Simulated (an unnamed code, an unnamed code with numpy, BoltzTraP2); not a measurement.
# MgTe2Pb (invented, CuAu-ordered zincblende type): deformation potentials from strained cells

Wanted: volume and shear deformation potentials of MgTe2Pb (invented, CuAu-ordered zincblende type), with elastic constants from the same runs. The cell was relaxed beforehand at this level; its volume lies 11.5 % over that of the starting entry.

Main program and level: unnamed code; DFT PBEsol, scalar-relativistic, plane waves, PAW.

This is a report of a sequence of runs, with most program output left out.

### 1. The structure

It takes space group P-4m2 (No. 115, tetragonal). The conventional cell has a = 4.754 Å, b = 4.754 Å, c = 6.994 Å, α = 90.00°, β = 90.00°, γ = 90.00°. Mg has 4 Te at 2.81 Å nearest. Nearest to Pb lie 4 Te at 3.11 Å. Nearest to Te lie 2 Mg at 2.81 Å and 2 Pb at 3.11 Å. Farther neighbours and most contacts between anions are not listed.

### 2. Tighter thresholds

The runs that follow take small differences, which need a base closer to rest than an ordinary relaxation gives.

The input, input.yaml:

```yaml
crystal:
  lattice:
    - [4.7544139633, 0.0, 0.0]
    - [0.0, 4.7544139633, 0.0]
    - [0.0, 0.0, 6.9940158018]
  atoms:
    - { symbol: Mg, position: [0.0, 0.0, 0.0] }
    - { symbol: Pb, position: [0.5, 0.5, 0.5] }
    - { symbol: Te, position: [0.0, 0.5, 0.2133196229] }
    - { symbol: Te, position: [0.5, 0.0, 0.7866803771] }
kpoints:
  mp_grid: { grid: [6, 6, 4] }
hamiltonian:
  xc: pbesol
scf:
  occupations: { method: fixed }
output:
  forces: true
  stress: true
  eigenvalues: true
relax:
  adjacent_minimum: "off"
  f_tol: 0.001
  max_steps: 60
  cell: { stress_tol: 0.01 }
```

Command:

```sh
$ dft run input.yaml --threads 2 --pin off --max-ram 5120MiB --backend cpu --events-out ev --progress --plain --runs-dir out
```

It took 4.4 s on 2 threads of AMD EPYC 9R45, shared host; peak memory 0.53 GiB.

Little changed from the start: no atom moved by 0.005 Å and no cell edge by 0.1 %.

Numbers from this step:

```
free energy                         : -27471.7208 eV
pressure                            : -0.001005 GPa
energy per atom                     : -6867.9302 eV
volume per atom                     : 39.52 Å³
VBM k                               : -0.5, -0.5, -0.5
CBM k                               : -0.5, -0.5, 0
gap on the ground-state mesh        : 0.7490 eV
direct gap on the ground-state mesh : 1.463 eV
```

### 3. Curvature at the band edges

The curvature is taken from levels at small steps around each extremum, in 13 directions and at two step lengths.

input.yaml, the sections that differ from step 2:

```yaml
scf:
  occupations: { method: gaussian, width: 0.01 }
  n_extra_bands: 10
output:
  eigenvalues: true
  eigenstates:
    kpoints:
      - [-0.5, -0.5, 0.0]
      - [-0.493946492, -0.5, 0.0]
      - [-0.5, -0.493946492, 0.0]
      - [-0.5, -0.5, 0.008905057]
      - [-0.495719524, -0.495719524, 0.0]
      - [-0.495719524, -0.504280476, 0.0]
      - [-0.495719524, -0.5, 0.006296827]
      - [-0.495719524, -0.5, -0.006296827]
      [... 257 more points cut here ...]
checkpoint:
  read: start.run
  write: ck
  compress: false
  write_wavefunctions: false
  write_every: 100000
# crystal, kpoints, hamiltonian: as in step 2
# relax: removed
```

Run time: 18 s. Hardware: 2 threads; peak memory 0.99 GiB; 36 s of CPU time.

This step gave:

```yaml
gap: 0.749 eV
least_direct_gap_at_the_extrema: 1.463 eV
```

Principal masses from central differences at 0.008 and 0.03 1/Å; none where several bands meet, where no mass tensor could be fitted or where the gap at the point is too small for a parabola. Band extrema:

| band | point | k1 | k2 | k3 | valleys in the zone | degeneracy | E - E_VBM (eV) | direct gap there (eV) | m1 (m_e) | m2 (m_e) | m3 (m_e) | DOS mass of one valley (m_e) | conductivity mass (m_e) | non-parabolicity (1/eV) |
| --- | --- | --- | --- | --- | --- | --- | --- | --- | --- | --- | --- | --- | --- | --- |
| conduction | M | -0.5 | -0.5 | 0 | 1 | 2 | 0.749 | 2.101 | - | - | - | - | - | - |
| conduction | Z | 0 | 0 | -0.5 | 1 | 1 | 0.9348 | 1.463 | 0.283 | 0.283 | 0.455 | 0.332 | 0.324 | - |
| conduction | R | 0 | -0.5 | -0.5 | 2 | 1 | 1.067 | 2.781 | 0.282 | 0.351 | 0.526 | 0.373 | 0.361 | - |
| valence | A | -0.5 | -0.5 | -0.5 | 1 | 1 | 0 | 2.173 | 0.201 | 0.691 | 0.691 | 0.458 | 0.382 | - |
| valence | (0.09,-0.5,0) | 0.086 | -0.5 | 0 | 4 | 1 | -0.2614 | 2.354 | 0.29 | 0.667 | 1.39 | 0.645 | 0.53 | - |

The refined gap is 0.749 eV, within a few meV of the value on the ground-state mesh. Spin–orbit coupling is left out, and with these heavy atoms it can move the edges and change the masses.

### 4. Strained cell: uniform, +0.5 %

Uniform scaling of the cell gives the volume potentials and the stiffness against it.

The cell differs from the one that the last finished run ended in (a 4.754 → 4.778 Å, b 4.754 → 4.778 Å, c 6.994 → 7.029 Å).

The input, input.yaml:

```yaml
crystal:
  lattice:
    - [4.7781860331, 0.0, 0.0]
    - [0.0, 4.7781860331, 0.0]
    - [0.0, 0.0, 7.0289858808]
  atoms:
    - { symbol: Mg, position: [0.0, 0.0, 0.0] }
    - { symbol: Pb, position: [0.5, 0.5, 0.5] }
    - { symbol: Te, position: [0.0, 0.5, 0.2133196229] }
    - { symbol: Te, position: [0.5, 0.0, 0.7866803771] }
kpoints:
  mp_grid: { grid: [6, 6, 4] }
hamiltonian:
  xc: pbesol
scf:
  occupations: { method: gaussian, width: 0.01 }
  n_extra_bands: 8
output:
  forces: true
  stress: true
  eigenvalues: true
  eigenstates:
    kpoints:
      - [0.5, 0.5, 0.0]
      - [0.0, 0.0, 0.5]
      - [0.0, 0.5, 0.5]
      - [0.5, 0.0, 0.5]
      - [0.5, 0.5, 0.5]
  write_potential: true
  volumetric_format: npy
relax:
  adjacent_minimum: "off"
  f_tol: 0.002
  max_steps: 30
```

Run time: 6.2 s. Hardware: 2 threads; peak memory 0.54 GiB; 12 s of CPU time.

No atom moved by 0.005 Å in the relaxation.

From the run's Fermi level; bands 1 to 28 are filled. Levels at the listed points:

| k1 | k2 | k3 | band 26 (eV) | band 27 (eV) | band 28 (eV) | band 29 (eV) | band 30 (eV) | band 31 (eV) |
| --- | --- | --- | --- | --- | --- | --- | --- | --- |
| 0.5 | 0.5 | 0 | -3.08 | -2.769 | -1.703 | 0.3964 | 0.3964 | 2.241 |
| 0 | 0 | 0.5 | -2.36 | -2.36 | -0.9129 | 0.5529 | 1.976 | 2.139 |
| 0 | 0.5 | 0.5 | -2.176 | -2.147 | -2.073 | 0.6774 | 1.797 | 2.475 |
| 0.5 | 0 | 0.5 | -2.176 | -2.147 | -2.073 | 0.6774 | 1.797 | 2.475 |
| 0.5 | 0.5 | 0.5 | -3.297 | -3.031 | -0.3963 | 1.782 | 1.782 | 2.725 |

The pressure is -0.45 GPa.

### 5. Strained cell: uniform, -0.5 %

The opposite sign, so that central differences cancel the even orders.

The cell differs from the one that the last finished run ended in (a 4.778 → 4.731 Å, b 4.778 → 4.731 Å, c 7.029 → 6.959 Å).

input.yaml, as its differences from that of step 4:

```diff
@@ -2,5 +2,5 @@
   lattice:
-    - [4.7781860331, 0.0, 0.0]
-    - [0.0, 4.7781860331, 0.0]
-    - [0.0, 0.0, 7.0289858808]
+    - [4.7306418935, 0.0, 0.0]
+    - [0.0, 4.7306418935, 0.0]
+    - [0.0, 0.0, 6.9590457228]
   atoms:
```

Elapsed: 6.8 s, on 2 threads; peak memory 0.53 GiB.

Hardly anything moved in the relaxation; the energy changed by under 0.2 meV an atom.

From the run's Fermi level; bands 1 to 28 are filled. Levels at the listed points:

| k1 | k2 | k3 | band 26 (eV) | band 27 (eV) | band 28 (eV) | band 29 (eV) | band 30 (eV) | band 31 (eV) |
| --- | --- | --- | --- | --- | --- | --- | --- | --- |
| 0.5 | 0.5 | 0 | -3.163 | -2.843 | -1.751 | 0.3518 | 0.3518 | 2.238 |
| 0 | 0 | 0.5 | -2.414 | -2.414 | -0.8918 | 0.5672 | 2.02 | 2.133 |
| 0 | 0.5 | 0.5 | -2.225 | -2.189 | -2.103 | 0.7088 | 1.816 | 2.518 |
| 0.5 | 0 | 0.5 | -2.225 | -2.189 | -2.103 | 0.7088 | 1.816 | 2.518 |
| 0.5 | 0.5 | 0.5 | -3.394 | -3.116 | -0.3517 | 1.816 | 1.816 | 2.735 |

The pressure is 0.48 GPa.

### 6. Strained cell: along x, +0.5 %

A stretch along x gives the potentials and stresses for that axis.

The cell differs from the one that the last finished run ended in (a 4.731 → 4.778 Å, b 4.731 → 4.754 Å, c 6.959 → 6.994 Å).

input.yaml, as its differences from that of step 5:

```diff
@@ -2,5 +2,5 @@
   lattice:
-    - [4.7306418935, 0.0, 0.0]
-    - [0.0, 4.7306418935, 0.0]
-    - [0.0, 0.0, 6.9590457228]
+    - [4.7781860331, 0.0, 0.0]
+    - [0.0, 4.7544139633, 0.0]
+    - [0.0, 0.0, 6.9940158018]
   atoms:
```

Run time: 14 s. Hardware: 2 threads; peak memory 0.59 GiB; 27 s of CPU time.

No atom moved by 0.005 Å in the relaxation.

From the run's Fermi level; bands 1 to 28 are filled. Levels at the listed points:

| k1 | k2 | k3 | band 26 (eV) | band 27 (eV) | band 28 (eV) | band 29 (eV) | band 30 (eV) | band 31 (eV) |
| --- | --- | --- | --- | --- | --- | --- | --- | --- |
| 0.5 | 0.5 | 0 | -3.106 | -2.793 | -1.72 | 0.3764 | 0.3862 | 2.243 |
| 0 | 0 | 0.5 | -2.401 | -2.37 | -0.9115 | 0.5521 | 1.979 | 2.139 |
| 0 | 0.5 | 0.5 | -2.214 | -2.182 | -2.089 | 0.6868 | 1.79 | 2.481 |
| 0.5 | 0 | 0.5 | -2.188 | -2.158 | -2.079 | 0.6978 | 1.805 | 2.495 |
| 0.5 | 0.5 | 0.5 | -3.328 | -3.06 | -0.3764 | 1.792 | 1.809 | 2.736 |

### 7. Strained cell: along x, -0.5 %

The same strain reversed: the difference of the two runs gives the linear term.

The cell differs from the one that the last finished run ended in (a 4.778 → 4.731 Å).

input.yaml, as its differences from that of step 6:

```diff
@@ -2,3 +2,3 @@
   lattice:
-    - [4.7781860331, 0.0, 0.0]
+    - [4.7306418935, 0.0, 0.0]
     - [0.0, 4.7544139633, 0.0]
```

It took 14 s on 2 threads; peak memory 0.6 GiB; 26 s of CPU time.

Hardly anything moved in the relaxation; the energy changed by under 0.2 meV an atom.

From the run's Fermi level; bands 1 to 28 are filled. Levels at the listed points:

| k1 | k2 | k3 | band 26 (eV) | band 27 (eV) | band 28 (eV) | band 29 (eV) | band 30 (eV) | band 31 (eV) |
| --- | --- | --- | --- | --- | --- | --- | --- | --- |
| 0.5 | 0.5 | 0 | -3.128 | -2.814 | -1.729 | 0.3676 | 0.3777 | 2.242 |
| 0 | 0 | 0.5 | -2.399 | -2.367 | -0.8888 | 0.5742 | 2.017 | 2.144 |
| 0 | 0.5 | 0.5 | -2.182 | -2.148 | -2.082 | 0.7042 | 1.829 | 2.518 |
| 0.5 | 0 | 0.5 | -2.208 | -2.173 | -2.092 | 0.693 | 1.814 | 2.502 |
| 0.5 | 0.5 | 0.5 | -3.351 | -3.081 | -0.3676 | 1.794 | 1.811 | 2.73 |

### 8. Strained cell: along z, +0.5 %

A stretch along z gives the potentials and stresses for that axis.

The cell differs from the one that the last finished run ended in (a 4.731 → 4.754 Å, c 6.994 → 7.029 Å).

input.yaml, as its differences from that of step 7:

```diff
@@ -2,5 +2,5 @@
   lattice:
-    - [4.7306418935, 0.0, 0.0]
+    - [4.7544139633, 0.0, 0.0]
     - [0.0, 4.7544139633, 0.0]
-    - [0.0, 0.0, 6.9940158018]
+    - [0.0, 0.0, 7.0289858808]
   atoms:
```

Elapsed: 6.7 s, on 2 threads; peak memory 0.54 GiB.

From the run's Fermi level; bands 1 to 28 are filled. Levels at the listed points:

| k1 | k2 | k3 | band 26 (eV) | band 27 (eV) | band 28 (eV) | band 29 (eV) | band 30 (eV) | band 31 (eV) |
| --- | --- | --- | --- | --- | --- | --- | --- | --- |
| 0.5 | 0.5 | 0 | -3.102 | -2.79 | -1.713 | 0.3879 | 0.3879 | 2.24 |
| 0 | 0 | 0.5 | -2.357 | -2.357 | -0.8907 | 0.575 | 2.015 | 2.143 |
| 0 | 0.5 | 0.5 | -2.17 | -2.138 | -2.077 | 0.6835 | 1.821 | 2.497 |
| 0.5 | 0 | 0.5 | -2.17 | -2.138 | -2.077 | 0.6835 | 1.821 | 2.497 |
| 0.5 | 0.5 | 0.5 | -3.319 | -3.052 | -0.3878 | 1.784 | 1.784 | 2.719 |

### 9. Strained cell: along z, -0.5 %

The cell differs from the one that the last finished run ended in (c 7.029 → 6.959 Å).

input.yaml, as its differences from that of step 8:

```diff
@@ -4,3 +4,3 @@
     - [0.0, 4.7544139633, 0.0]
-    - [0.0, 0.0, 7.0289858808]
+    - [0.0, 0.0, 6.9590457228]
   atoms:
```

It took 6.3 s on 2 threads; peak memory 0.54 GiB; 12 s of CPU time.

From the run's Fermi level; bands 1 to 28 are filled. Levels at the listed points:

| k1 | k2 | k3 | band 26 (eV) | band 27 (eV) | band 28 (eV) | band 29 (eV) | band 30 (eV) | band 31 (eV) |
| --- | --- | --- | --- | --- | --- | --- | --- | --- |
| 0.5 | 0.5 | 0 | -3.14 | -2.821 | -1.741 | 0.3609 | 0.3609 | 2.24 |
| 0 | 0 | 0.5 | -2.417 | -2.417 | -0.9149 | 0.5453 | 1.981 | 2.129 |
| 0 | 0.5 | 0.5 | -2.231 | -2.198 | -2.099 | 0.7025 | 1.792 | 2.496 |
| 0.5 | 0 | 0.5 | -2.231 | -2.198 | -2.099 | 0.7025 | 1.792 | 2.496 |
| 0.5 | 0.5 | 0.5 | -3.371 | -3.095 | -0.3608 | 1.814 | 1.814 | 2.742 |

### 10. Deformation potentials

Levels of different cells share no zero. Differences between bands need none; single edges are taken against the potential at the nuclei and a deep semicore band.

This step: DFT PBEsol, scalar-relativistic, plane waves, PAW (unnamed code with numpy post-processing).

Numbers from this step:

```
modulus for uniform scaling (Voigt)     : 31 GPa
conduction volume potential             : 3.056 eV, from the deepest semicore band
valence volume potential                : 0.085 eV, from the deepest semicore band
longitudinal constants                  : 37.3, 37.3, 39.4 GPa, along x, y and z of the run's Cartesian frame, ions relaxed
effective acoustic potentials           : 2.99, 3.09 eV, electrons and holes, as the scattering model takes them: the volume part, with a shear part where a uniaxial potential or b and d were obtained; below cubic symmetry the r.m.s. over the strain directions that were run, each counted once
bulk modulus                            : 30.5 GPa
volume deformation potential of the gap : 2.972 eV, dE_gap/dlnV
pressure coefficient of the gap         : -71.4 meV/GPa
```

Central differences at +-0.005; hydro per unit volume strain; mean over a degenerate set; potential at the nuclei: smooth potential under a Gaussian of 0.2 Å, mean over atoms; neither reference gives absolute potentials. Deformation, by row:

| strain | band | point | kx (Å⁻¹) | ky (Å⁻¹) | kz (Å⁻¹) | dE/d(strain), from the electrostatic potential at the nuclei (eV) | the same from the deepest semicore band (eV) | lowest branch less the mean (eV) | highest branch less the mean (eV) |
| --- | --- | --- | --- | --- | --- | --- | --- | --- | --- |
| hydro | conduction | M | -0.661 | -0.661 | 0 | 1.289 | 3.056 | 0 | 0 |
| hydro | conduction | Z | 0 | 0 | -0.449 | -0.676 | 1.092 | - | - |
| hydro | conduction | R | 0 | -0.661 | -0.449 | -1.243 | 0.524 | - | - |
| hydro | valence | A | -0.661 | -0.661 | -0.449 | -1.683 | 0.085 | - | - |
| xx | conduction | M | -0.661 | -0.661 | 0 | 1.726 | 3.804 | -0.992 | 0.992 |
| xx | conduction | Z | 0 | 0 | -0.449 | -1.353 | 0.725 | - | - |
| xx | conduction | R | 0 | -0.661 | -0.449 | -0.876 | 1.202 | - | - |
| xx | conduction | R | -0.661 | 0 | -0.449 | 1.344 | 3.422 | - | - |
| xx | valence | A | -0.661 | -0.661 | -0.449 | -0.028 | 2.05 | - | - |
| zz | conduction | M | -0.661 | -0.661 | 0 | 0.412 | 1.556 | 0 | 0 |
| zz | conduction | Z | 0 | 0 | -0.449 | 0.677 | 1.821 | - | - |
| zz | conduction | R | 0 | -0.661 | -0.449 | -4.198 | -3.054 | - | - |
| zz | valence | A | -0.661 | -0.661 | -0.449 | -4.995 | -3.851 | - | - |

One per cent more volume, by uniform scaling, moves the gap of 0.75 eV by +30 meV.

### 11. Outcome

```json
{
 "modulus for uniform scaling (Voigt)": "31 GPa",
 "conduction volume potential": "3.056 eV, from the deepest semicore band",
 "valence volume potential": "0.085 eV, from the deepest semicore band",
 "longitudinal constants": "37.3, 37.3, 39.4 GPa, along x, y and z of the run's Cartesian frame, ions relaxed",
 "effective acoustic potentials": "2.99, 3.09 eV, electrons and holes, as the scattering model takes them: the volume part, with a shear part where a uniaxial potential or b and d were obtained; below cubic symmetry the r.m.s. over the strain directions that were run, each counted once",
 "bulk modulus": "30.5 GPa",
 "volume deformation potential of the gap": "2.972 eV, dE_gap/dlnV",
 "pressure coefficient of the gap": "-71.4 meV/GPa"
}
```

In words: The gap changes by 2.97 eV per unit of uniform volume strain, and by -71 meV per GPa of hydrostatic pressure. Uniform shrinking of the cell narrows the gap. Pressure strains the axes unevenly, so the pressure coefficient follows from the strain along each axis and is not the volume potential over the bulk modulus. Differences between bands need no reference. Shifts of a single edge depend on the reference, and neither one used here is absolute. Spin–orbit coupling is left out, which can shift and split bands of the heavier elements. The structure was built on a prototype and is not known to exist; its stability against other structures was not tested. Below cubic symmetry pressure strains the axes unequally, so the pressure coefficient is built from the potentials along the axes and differs from −a/B.

[Launcher and loader lines and one remark on files are left out of these logs.]

[Logs are printed without paths, hosts, clocks, repeated set-up lines and the standing remarks that a program may print on its own settings, such as how far it seeks lower states.]

[Hosts, paths, dates, database ids (printed as entryN), source tags and the programs' standing remarks are cut or masked in the printed files.]
